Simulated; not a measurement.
Computed results, one entry a study.

**How W(100) screens a field**

The cell holds 9 atoms: 9 W. Its edges and angles: a = 3.160 Å, b = 3.160 Å, c = 30.640 Å, α = 90.0°, β = 90.0°, γ = 90.0°. Vacuum lies along c.

```
W
1.0
     3.16000    0.00000    0.00000
     0.00000    3.16000    0.00000
     0.00000    0.00000   30.64000
W
9
Direct
  0.00000 0.00000 0.29373
  0.50000 0.50000 0.34530
  0.00000 0.00000 0.39687
  0.50000 0.50000 0.44843
  0.00000 0.00000 0.50000
  0.50000 0.50000 0.55157
  0.00000 0.00000 0.60313
  0.50000 0.50000 0.65470
  0.00000 0.00000 0.70627
```

| Item | Value |
| --- | --- |
| method | plane-wave DFT, r2SCAN, built-in PAW (and 2 further levels or steps) |
| program | unnamed code |
| settings of one run | cutoff 500 eV, 16×16×1 k-mesh, Fermi-Dirac occupations, smearing width 0.1 eV, metal W, face 100, 9 layers |
| cost | 10 runs, 7.3 min in all on 4 threads of Intel Xeon 6975P-C (Granite Rapids), shared host (the runs of this entry) |
| notes | The program’s warnings: xc potential rough in thin density. The atoms are held at bulk positions with the tabulated experimental lattice constant. |
| work function | 4.18 eV |
| image plane, upper face | 2.15 Å |
| induced electrons on the upper face over ε₀E | -1.00 |
| equivalent conductor thickness p/(ε₀AE) | 17.0 Å |
| inner field over outer field | -7.4e-4 |

The induced charge has its centre 2.15 Å outside the outermost atoms; this is the plane from which a capacitor's gap or an image potential counts. The equivalent conductor thickness exceeds the distance between the outer atoms by 4.34 Å, about the sum of the two image-plane distances.

[Logs are printed without paths, hosts, clocks, repeated set-up lines and the standing remarks that a program may print on its own settings, such as how far it seeks lower states.]

[Hosts, paths, dates, database ids (printed as entryN), source tags and the programs' standing remarks are cut or masked in the printed files.]

[Maps of the electrostatic potential energy from the program leave out the sawtooth potential of an applied field or a dipole correction, so their vacuum need not be flat; planar profiles and work functions include it.]
